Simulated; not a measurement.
```json
{"subject": "Lattice dynamics of Nb(110) slab, 5 layers", "lattice_ang": [[1.6182, 2.1985, 0.0], [-1.6182, 2.1985, 0.0], [0.0, 0.0, 42.4676]], "atoms": [["Nb", 1.0, 1.0, 0.1509], ["Nb", 0.5, 0.5, 0.2061], ["Nb", 0.0, 1.0, 0.263], ["Nb", 0.5, 0.5, 0.3198], ["Nb", 0.0, 0.0, 0.375]], "method": "DFT PBEsol, scalar-relativistic, plane waves, PAW", "program": "unnamed code", "settings_of_one_run": "cutoff 420 eV, 12×12×1 k-mesh, 2×2×1 q-mesh, Methfessel-Paxton occupations, smearing width 0.15 eV", "cost": "5 runs, 12 min in all on 8 threads of Arm Neoverse V2, shared host (the runs of this entry)", "notes": "Values taken over the cell’s volume include its vacuum. The program’s warnings: eigensolver not converged and symmetry narrowed by fft grid. With no gap, or one that is small against the smearing, the frequencies hang on the k mesh and the smearing, most of all near Kohn anomalies. In a sheet or slab the interpolated bending branch near Γ is rough, since the rotational sum rule isn’t imposed. A phonon run warned that its eigensolver left some bands unconverged in a pass. The starting cell was built on a prototype and not taken from a measurement. The q mesh stands for a supercell only 5.5 Å across, so branches between the solved wavevectors are rough. These are harmonic frequencies at zero temperature: anharmonic shifts, linewidths and thermal expansion are left out.", "results": {"space_group_after_relaxation_within_0p01_a": "Cmmm", "area_per_atom": "1.42 Å²", "electronic_character": "no gap on this mesh", "highest_optical_mode_at_the_zone_centre_no_lo_to_term": "211 cm⁻¹", "lowest_optical_zone_centre_mode": "30.4 cm⁻¹", "lowest_mode_on_the_q_mesh_acoustic_modes_at_gamma_apart": "30.4 cm⁻¹", "highest_frequency_on_the_path_or_at_a_solved_wavevector": "254 cm⁻¹", "imaginary_modes_on_the_2x2x1_q_mesh": "none"}}
```

[Logs are printed without paths, hosts, clocks, repeated set-up lines and the standing remarks that a program may print on its own settings, such as how far it seeks lower states.]

[Hosts, paths, dates, database ids (printed as entryN), source tags and the programs' standing remarks are cut or masked in the printed files.]
